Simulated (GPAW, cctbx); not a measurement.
# What do these deviations say about the bonding?

TiCr2Sn6, C222 (no. 21), a = 5.4220 Å, b = 9.2898 Å, c = 7.5530 Å, α = 90.00°, β = 90.00°, γ = 90.00°.

| atom | mult. | x | y | z |
| --- | --- | --- | --- | --- |
| Sn1 | 8 | 0.2569 | 0.9137 | 0.8349 |
| Sn2 | 4 | 1/2 | 0.6702 | 1/2 |
| Cr1 | 4 | 3/4 | 3/4 | 0.8307 |
| Ti1 | 2 | 1/2 | 0 | 1/2 |

The start was made by putting kin elements into a known structure type; the compound need not exist, or be stable, in this form.

Absolute values of the static structure factors of the conventional cell from DFT (PBE, GPAW) against free spherical atoms, in electrons:

| hkl | d (Å) | free atoms | crystal |
| --- | --- | --- | --- |
| 001 | 7.553 | 6.34 | 6.10 |
| 110 | 4.683 | 36.43 | 36.15 |
| 020 | 4.645 | 25.19 | 25.51 |
| 111 | 3.980 | 103.02 | 103.00 |
| 021 | 3.957 | 104.13 | 103.97 |
| 002 | 3.776 | 0.87 | 0.54 |
| 112 | 2.940 | 101.84 | 102.21 |
| 022 | 2.930 | 91.94 | 92.27 |
| 200 | 2.711 | 205.49 | 204.84 |
| 130 | 2.689 | 196.24 | 196.00 |

**Question.** Which way does charge move, and which reflections show it best?

Project each element's phase sum on the total phase. |F| rises if density moves to atoms that scatter in phase and falls if it moves to atoms that scatter against it; the rule is for low angles, since changes of shape take over beyond. Where all elements are in phase the terms compete, and the compactness of the donor's and the acceptor's density matters too.

| hkl | Sn in phase | Cr in phase | Ti in phase | change (e) | (%) |
| --- | --- | --- | --- | --- | --- |
| 001 | +0.1 | +1.9 | -2.0 | -0.24 | -3.8 |
| 110 | +1.6 | 0.0 | -2.0 | -0.28 | -0.8 |
| 020 | +1.6 | -4.0 | +2.0 | +0.32 | +1.3 |
| 111 | +4.1 | -2.9 | -1.1 | -0.02 | 0.0 |
| 021 | +4.1 | -1.9 | -2.0 | -0.16 | -0.2 |
| 002 | -0.1 | +2.1 | -2.0 | -0.33 | -38.2 |
| 112 | +4.2 | -2.9 | -1.0 | +0.36 | +0.4 |
| 022 | +4.0 | -2.1 | -2.0 | +0.33 | +0.4 |

Low-angle reflections that set elements apart and change by more than 0.05 e: 001, 110, 020, 021, 002, 112 and 022 (111 hardly moves and tells little). The signs fit a gain of density on Ti and a loss on Cr, apart from 022. The best witness is 002, -38.2 %, where Ti enters with -2.0. The real-space density agrees: Voronoi charges Sn 0.00, Cr +0.04, Ti -0.08 e. The shortest bond, Sn–Cr, has Δρ = +0.03 e/Å³ at its midpoint, with no localised bond charge. Limits: a ferromagnetic start is the only order tried, and the real ground state may be antiferromagnetic or insulating.

What the underlying runs cost (TiCr2Sn6), on shared hosts:

| program | run | level | atoms | k-mesh | cutoff | hardware | wall time |
| --- | --- | --- | --- | --- | --- | --- | --- |
| GPAW | relaxation | PBE, spin-polarised | 9 | 4×4×3 | 570 eV | 4 MPI ranks of Arm Neoverse N1 | 35 min |
| GPAW | SCF and density | PBE, spin-polarised | 9 | 5×5×3 | 450 eV | 4 MPI ranks of Arm Neoverse N1 | 3.8 min |
| cctbx | structure factors | – | – | – | – | 1 thread of Arm Neoverse N1 | 0.53 s |

Each time is that of one step. Some steps read the files of earlier runs, which need not all be listed here.
